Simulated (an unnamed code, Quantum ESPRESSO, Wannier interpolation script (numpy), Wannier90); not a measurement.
# Berry curvature and Hall response of free-standing triangular Re monolayer, spacing 3.288 A, part 3 of 3

Aim: the intrinsic anomalous Hall and Nernst conductivities of free-standing triangular Re monolayer, spacing 3.288 A, and how far they are converged.

Quantum ESPRESSO and Wannier90; PBE, plane waves, spinors with spin–orbit coupling; Wannier interpolation.

So far. Step 2 (The state with spin–orbit coupling): The run ends ferromagnetic, in the typed pattern. Step 6 (A changed input): The number of functions must equal the number of projections that were written, unless a subset of them is selected.

**10. Sums over the zone**

Level of this step: Wannier interpolation of PBE plane-wave DFT on spinors with spin-orbit coupling, PseudoDojo norm-conserving fully relativistic potentials; rigid bands, intrinsic parts; majority spin along the axis (Wannier interpolation script (numpy)).

Now the model is summed over the zone. Several meshes show the convergence; the finer ones use the symmetry of the state to skip equivalent points.

A script takes Wannier90's subspace and gauge as they are, with no iterations of its own, and reads the exact spin matrices. Pairs of states closer than 0.02 eV are damped in the spin and orbital sums (the key broadening serves the optics alone). Meshes are rounded to multiples of the Wannier mesh, and the results are averaged over the point group, which imposes its zeros and equalities. The cell holds 14.0 Å along the normal, vacuum included. Logs give S/cm of that cell; tables and results give the sheet's conductance, and components with a current or field along the normal have no meaning. The axis is that of the majority spin, which the programs print as a positive magnetization.

berry.in

```
seed = w
model = wannier90
reduce_mesh = true
fermi_energy = -1.34994
temperature = 200
threads = 2
electrons = 7
moments = 0.000 0.000 2.152
meshes = 55 55 1  125 125 1  185 185 1
outer_window = -6.54 23.09
frozen_window = -6.54 1.65
broadening = 0.05
plane = -0.5 -0.5 -0.0  1 0 0  0 1 0
plane_points = 61
node_window = 0.2
node_mesh = 14
```

Run with:

```console
> python berry.py berry.in
```

Log:

```text
Wannier interpolation of Berry-phase quantities

 bands 81, functions 18, k-points 25 (5 5 1), neighbours 8
 states in the outer window: 70 to 79; frozen: 10 to 14
 subspace: Omega_I = 20.5707 A^2 [...]; least singular value of the projections 1.41e-01; [...]; share on the trial orbitals 0.9823
 total spread 34.2193 A^2
   n      centre (A)                     spread (A^2)
   1    0.0000    0.0000    7.0000     2.3222
   2    0.0000    0.0000    7.0000     2.4055
   3    0.0000    0.0000    7.0000     3.3542
   4    0.0000    0.0000    7.0000     2.9158
   5    0.0000    0.0000    7.0000     2.8163
   6    0.0000    0.0000    7.0000     2.9257
[...]
sums are averaged over 24 operations of the point group (12 with time reversal)
 Fermi level of the model for 7 electrons at 200 K: -1.3607 eV (-11 meV from the typed one)
 model ready after 1 s

 anomalous Hall conductivity at the Fermi level (S/cm)
   mesh            T = 0: yz          zx          xy    |  T: yz          zx          xy       seconds   points summed
   55   55    1          0.0         0.0      -476.7  |         0.0         0.0      -491.7       0.8      3025
  125  125    1          0.0         0.0      -453.5  |         0.0         0.0      -489.5       0.5      1625
  185  185    1          0.0         0.0      -463.1  |         0.0         0.0      -490.4       0.9      3325
 mesh 55 55 1: spin Hall z:xy x:yz y:zx     138.3      23.3      94.8; orbital     719.3    -319.1     103.6; Nernst   0.000   0.000  -1.060
 mesh 125 125 1: spin Hall z:xy x:yz y:zx     137.4      23.1      94.4; orbital     719.6    -319.9     102.8; Nernst   0.000   0.000  -1.031
 mesh 185 185 1: spin Hall z:xy x:yz y:zx     138.1      23.0      94.6; orbital     719.3    -319.7     102.8; Nernst   0.000   0.000  -1.027
 largest part removed by the averaging on the shifted mesh 55 55 1 (noise of model and mesh): ahc 0, shc 1, ohc 1

 at the Fermi level, T = 200 K: states below 7.000, density of states 4.139 /eV a cell
 anomalous Nernst conductivity yz zx xy (A/(m K)):     0.000     0.000    -1.027
 plasma energies xx yy zz (eV):    3.275    3.275    0.000
 spin moment of the model (muB):    0.000    0.000    2.649
 orbital moment about the atoms (muB):   0.0000   0.0000   0.1571
 spin Hall conductivity ((hbar/e) S/cm); rows current, columns field
   x         0.0        0.0        0.0
             0.0        0.0       23.0
             0.0      -94.6        0.0
   y         0.0        0.0      -23.0
             0.0        0.0        0.0
            94.6        0.0        0.0
   z         0.0      138.1        0.0
          -138.1        0.0        0.0
             0.0        0.0        0.0
 orbital (atom-centred) Hall conductivity ((hbar/e) S/cm); rows current, columns field
   x         0.0        0.0        0.0
             0.0        0.0     -319.7
             0.0     -102.8        0.0
   y         0.0        0.0      319.7
             0.0        0.0        0.0
           102.8        0.0        0.0
   z         0.0      719.3        0.0
          -719.3        0.0        0.0
             0.0        0.0        0.0
[...]
curvature map on 61 x 61 points: largest |Omega| x y z (A^2)        0.0        0.0       36.6

 touching points of neighbouring bands within 0.2 eV: 18 found (0 s; the search isn't exhaustive)
    k (fractional)              lower band  E-EF (eV)  Chern number
  -0.0437   0.2243   0.0000        7      -0.039 line or unresolved
   0.2249  -0.0465   0.0000        7      -0.040 line or unresolved
   0.1222   0.1076   0.0000        7      -0.052 line or unresolved
   0.1073   0.1226   0.0000        7      -0.052 line or unresolved
   0.4668   0.2028   0.0000        7      -0.030 line or unresolved
   0.2029   0.4665   0.0000        7      -0.029 line or unresolved
  -0.3592   0.0201   0.0000        7      -0.019 line or unresolved
   0.0201  -0.3593   0.0000        7      -0.019 line or unresolved
  -0.3975  -0.3686   0.0000        7       0.062 line or unresolved
  -0.3686  -0.3976   0.0000        7       0.062 line or unresolved
   0.0083  -0.2131   0.0000        7      -0.033 line or unresolved
  -0.2131   0.0083   0.0000        7      -0.033 line or unresolved
  -0.3338   0.3675   0.0000        7      -0.024 line or unresolved
   0.3675  -0.3338   0.0000        7      -0.024 line or unresolved
  -0.2036  -0.3309   0.0000        7      -0.028 line or unresolved
  -0.3309  -0.2036   0.0000        7      -0.028 line or unresolved
   0.4413  -0.1248   0.0000        7      -0.081 line or unresolved
  -0.1264   0.4429   0.0000        7      -0.081 line or unresolved

 done after 4 s
```

Run time: 4.1 s. Hardware: 2 threads of Arm Neoverse V2, shared host; peak memory 0.16 GiB.

The model follows the run's bands within 1.5 eV of the Fermi energy to 23 meV r.m.s. and 173 meV at worst, inside the 50 and 400 meV that were set as limits.

On the meshes from coarse to fine the Hall conductance at 200 K reads -1.777, -1.769 and -1.772 e²/h. The last step changes it by under 1 %, so at the Fermi energy the sum has settled for this model.

On the meshes from coarse to fine the spin Hall component z:xy at 200 K reads 0.500, 0.497 and 0.499 (hbar/e) e²/h. The last step changes it by under 1 %, so at the Fermi energy the sum has settled for this model.

T = 200 K, mesh [185, 185, 1]. The anomalous Hall conductivity, xy by shift of the Fermi energy, zero at the neutral filling:

shift of the Fermi energy (eV), anomalous Hall conductivity, xy (e²/h) and a bar from the least value:
```
    -1.50       2.66 #############################
    -1.40       1.54 ########################
    -1.30       0.22 ###################
    -1.20      -0.41 ################
    -1.10      -1.13 #############
    -1.00      -1.13 #############
    -0.90      -0.24 #################
    -0.80       0.79 #####################
    -0.65       3.00 ##############################
    -0.55       2.00 ##########################
    -0.45       2.11 ##########################
    -0.35       0.28 ###################
    -0.25      -1.80 ##########
    -0.15      -2.58 #######
    -0.05      -2.32 ########
     0.00      -1.77 ##########
     0.05      -1.56 ###########
     0.15      -1.96 #########
     0.25      -4.02 #
     0.35      -4.25 
     0.45      -2.85 ######
     0.55      -1.80 ##########
     0.65      -1.38 ############
     0.80      -1.85 ##########
     0.90      -1.32 ############
     1.00      -1.17 #############
     1.10      -1.24 ############
     1.20      -1.63 ###########
     1.30      -3.22 ####
     1.40      -3.56 ###
     1.50      -3.68 ##
```

T = 200 K, mesh [185, 185, 1]. The anomalous Nernst conductivity, xy by shift of the Fermi energy, zero at the neutral filling:

| shift of the Fermi energy (eV) | anomalous Nernst conductivity, xy (nA/K) |
| --- | --- |
| -1.50 | -2.92 |
| -1.35 | 2.25 |
| -1.20 | 1.21 |
| -1.05 | 0.273 |
| -0.95 | -1.62 |
| -0.80 | -3.04 |
| -0.65 | 0.549 |
| -0.50 | -0.4 |
| -0.35 | 3.87 |
| -0.20 | 1.34 |
| -0.05 | -2.11 |
| 0.00 | -1.44 |
| 0.05 | -0.291 |
| 0.20 | 4.63 |
| 0.35 | -0.616 |
| 0.50 | -1.97 |
| 0.65 | -0.013 |
| 0.80 | -0.588 |
| 0.95 | -0.272 |
| 1.05 | 0.134 |
| 1.20 | 1.40 |
| 1.35 | 0.483 |
| 1.50 | -3.02 |

Bands and moments of 0 K. The anomalous Nernst conductivity, xy by T:

| T (K) | anomalous Nernst conductivity, xy (nA/K) |
| --- | --- |
| 50 | -0.316 |
| 100 | -0.685 |
| 150 | -1.09 |
| 200 | -1.44 |
| 300 | -1.86 |
| 400 | -1.87 |
| 500 | -1.52 |

T = 200 K, mesh [185, 185, 1]. The spin Hall conductivity, z:xy by shift of the Fermi energy, zero at the neutral filling:

| shift of the Fermi energy (eV) | spin Hall conductivity, z:xy ((hbar/e) e²/h) |
| --- | --- |
| -1.50 | -1.69 |
| -1.35 | -0.945 |
| -1.20 | -0.862 |
| -1.05 | -1.08 |
| -0.95 | -1.21 |
| -0.80 | -0.342 |
| -0.65 | 0.909 |
| -0.50 | 0.411 |
| -0.35 | 0.953 |
| -0.20 | 1.42 |
| -0.05 | 0.905 |
| 0.00 | 0.499 |
| 0.05 | 0.26 |
| 0.20 | 0.02 |
| 0.35 | -0.262 |
| 0.50 | -0.495 |
| 0.65 | -0.261 |
| 0.80 | -0.35 |
| 0.95 | -0.069 |
| 1.05 | 0.081 |
| 1.20 | 0.33 |
| 1.35 | 0.926 |
| 1.50 | -0.55 |

Sign(Ω) log10(1 + |Ω|/Å²), Ω along z of the filled states over k along [1.0, 0.0, 0.0] and k along [0.0, 1.0, 0.0].

Values, 12 rows by 16 columns, each cell a mean:
```
 0.20  0.64  0.06  0.26  0.27  0.15  0.35  0.39  0.21  0.63  0.52  0.37  0.29  0.33  0.80  0.30
 0.51  0.41 -0.31  0.22  0.06  0.06  0.08  0.10  0.30  0.49  0.47  0.45  0.23  0.28  0.49  0.61
 0.19  0.03  0.27  0.18  0.04 -0.01  0.02  0.16  0.19  0.06  0.17  0.33  0.23  0.21  0.25  0.30
 0.28  0.10  0.04  0.03  0.32  0.70  0.71  0.61  0.29  0.04  0.05  0.17  0.30  0.38  0.42  0.34
 0.26  0.09  0.06 -0.02  0.63  0.96  0.98  0.97  0.94  0.59  0.05  0.05  0.19  0.03  0.91  0.64
 0.39  0.18  0.14  0.09  0.54  0.96  0.96  0.85  0.90  0.97  0.77  0.11  0.23 -0.15  0.65  0.22
 0.22  0.65 -0.15  0.23  0.11  0.77  0.97  0.90  0.85  0.96  0.96  0.54  0.09  0.14  0.18  0.39
 0.64  0.91  0.03  0.19  0.05  0.05  0.59  0.94  0.97  0.98  0.96  0.63 -0.02  0.06  0.09  0.26
 0.34  0.42  0.38  0.30  0.17  0.05  0.04  0.29  0.61  0.71  0.70  0.32  0.03  0.04  0.10  0.28
 0.30  0.25  0.21  0.23  0.33  0.17  0.06  0.19  0.16  0.02 -0.01  0.04  0.18  0.27  0.03  0.19
 0.61  0.49  0.28  0.23  0.45  0.47  0.49  0.30  0.10  0.08  0.06  0.06  0.22 -0.31  0.41  0.51
 0.30  0.80  0.33  0.29  0.37  0.52  0.63  0.21  0.39  0.35  0.15  0.27  0.26  0.06  0.64  0.20
```
Columns: k along [1.0, 0.0, 0.0] from -0.5 to 0.5; rows upwards: k along [0.0, 1.0, 0.0] from -0.5 to 0.5.

**11. Spin Hall conductivity by postw90**

postw90 gives one component by its own formula, as a check of size and sign.

w.win

```
(the same file with)
berry = true
berry_task = shc
shc_method = qiao
berry_kmesh = 55 55 1
shc_alpha = 1
shc_beta = 2
shc_gamma = 3
kubo_adpt_smr = false
kubo_smr_fixed_en_width = 0.05
fermi_energy_min = -2.3499
fermi_energy_max = -0.3499
fermi_energy_step = 0.1
```

Run with:

```console
> OMP_NUM_THREADS=1 mpirun -n 2 postw90.x w > shc.out
```

Log:

```text
[excerpt: banners, tables of k-points and intermediate centres left out]
                                    SYSTEM
                                    ------
                              Lattice Vectors (Ang)
                    a_1     3.288000   0.000000   0.000000
                    a_2    -1.644000   2.847492   0.000000
                    a_3     0.000000   0.000000  14.000000
                   Unit Cell Volume:     131.07575  (Ang^3)
                        Reciprocal-Space Vectors (Ang^-1)
                    b_1     1.910944   1.103284  -0.000000
                    b_2     0.000000   2.206568   0.000000
                    b_3     0.000000  -0.000000   0.448799
 *----------------------------------------------------------------------------*
 |   Site       Fractional Coordinate          Cartesian Coordinate (Ang)     |
 +----------------------------------------------------------------------------+
 | re   1   0.00000   0.00000   0.50000   |    0.00000   0.00000   7.00000    |
 *----------------------------------------------------------------------------*
 *-------------------------------- POSTW90 -----------------------------------*
 |  Number of Wannier Functions               :                18             |
 |  Number of electrons per state             :                 1             |
 |  Scissor shift applied to conduction bands :             0.000             |
 |  Number of valence bands                   :       not defined             |
 |  Fermi energy     :      21 steps from   -2.350 to   -0.350 eV             |
 |  Output verbosity (1=low, 5=high)          :                 1             |
 |  Timing Level (1=low, 5=high)              :                 1             |
 |  Optimisation (0=memory, 3=speed)          :                 3             |
[... cut ...]
 | Completeness relation is fully satisfied [Eq. (B1), PRB 56, 12847 (1997)]  |
 +----------------------------------------------------------------------------+
 |                  b_k Vectors (Ang^-1) and Weights (Ang^2)                  |
 |                  ----------------------------------------                  |
 |            No.         b_k(x)      b_k(y)      b_k(z)        w_b           |
 |            ---        --------------------------------     --------        |
 +----------------------------------------------------------------------------+
 |                           b_k Directions (Ang^-1)                          |
 |                           -----------------------                          |
 |            No.           x           y           z                         |
 |            ---        --------------------------------                     |
 +----------------------------------------------------------------------------+
 Reading restart information from file w.chk :
 written on   at 21:39:11 ... done
 Reading overlaps from w.mmn in get_AA_R
 Computed and read Wannier centres different. This can happen for guiding_centres=T
 Reading spin matrices from w.spn in get_SS_R : Created
 Reading spin matrices from w.spn in get_SHC_R : Created
 Reading overlaps from w.mmn in get_SHC_R
 Properties calculated in module  b e r r y
   * Spin Hall Conductivity
     Qiao's SHC (Phys.Rev.B 98.214402)
     Fermi energy scan
 Calculation started
 Interpolation grid: 55 55 1
 Using fixed smearing
       fixed smearing width    0.050 eV
 Output data files related to Spin Hall conductivity:
   * w-shc-fermiscan.dat
 All done: postw90 exiting
```

T = 0 K, mesh [55, 55, 1]. The spin Hall conductivity, z:xy by shift of the Fermi energy, zero at the Fermi energy typed for the model:

| shift of the Fermi energy (eV) | spin Hall conductivity, z:xy ((hbar/e) e²/h) |
| --- | --- |
| -1.000 | -1.18 |
| -0.900 | -0.888 |
| -0.800 | -0.271 |
| -0.700 | 0.922 |
| -0.600 | 0.571 |
| -0.500 | 0.543 |
| -0.400 | 0.891 |
| -0.300 | 1.17 |
| -0.200 | 1.41 |
| -0.100 | 1.24 |
| 0.000 | 0.411 |
| 0.100 | 0.099 |
| 0.200 | 0.071 |
| 0.300 | -0.181 |
| 0.400 | -0.407 |
| 0.500 | -0.467 |
| 0.600 | -0.358 |
| 0.700 | -0.215 |
| 0.800 | -0.252 |
| 0.900 | -0.137 |
| 1.000 | 0.069 |

The scan is centred on the Fermi energy typed for the model. At zero temperature and on this coarse mesh it is a rough check: at zero shift it gives 0.411 against 0.499 from the script's dense sum.

**12. By hand**

The log gives -490.4 S/cm for a cell 14.00 Å high. A sheet's conductance is that value times the height: -490.4 S/cm × 14.00×10⁻⁸ cm = -6.866×10⁻⁵ S. One quantum is e²/h = 3.874×10⁻⁵ S, so the sheet carries -1.772 e²/h, whatever the vacuum.

**13. What came out**

```
state                                                     : ferromagnetic
anomalous Hall conductivity at 200 K, σ_xy                : -1.772 e²/h
anomalous Nernst conductivity at 200 K, α_xy              : -1.44 nA/K
spin Hall conductivity z:xy (spin:current,field) at 200 K : 0.499 (hbar/e) e²/h
Wannier functions                                         : 18, miss along the path 23 meV r.m.s. near the Fermi energy
```

**Reading.** At 200 K the intrinsic Hall conductivity of the sheet is -1.77 e²/h. The spin Hall conductivity z:xy is 0.499 (hbar/e) e²/h. Within ±1.0 eV this spin Hall component is largest in size, about 1.4, with the Fermi energy shifted by -0.20 eV, and it changes sign in that range; away from zero shift the mesh wasn't checked. A shift of the Fermi energy by ±0.1 eV moves the largest component between -2.73 and -1.56 e²/h, so doping, disorder or another functional can change it much. The curvature on the map reaches about 37 Å². In the results only the spin Hall component with the spin along the moments is given; where spin–orbit splittings are small, it also hangs on the damping of close pairs (0.02 eV here). Only the intrinsic part is computed; wherever there are carriers, scattering adds side-jump and skew parts of either sign. The typed magnetic state was kept; it was not shown to be the lowest, and a real sample may order otherwise. The atoms were not relaxed.

[Logs and program files are shortened in this print: banners, set-up blocks, solver, clock and traceback lines can be left out without a mark of their own.]

[Logs are printed without paths, hosts, clocks, repeated set-up lines and the standing remarks that a program may print on its own settings, such as how far it seeks lower states.]

[Hosts, paths, dates, database ids (printed as entryN), source tags and the programs' standing remarks are cut or masked in the printed files.]

[Where a cell is said to come from a database of computed structures, the database is the Materials Project.]

[Lattice constants of own cells that a recipe calls measured were typed without a cited source.]

[This study's Quantum ESPRESSO runs used version 7.5.]
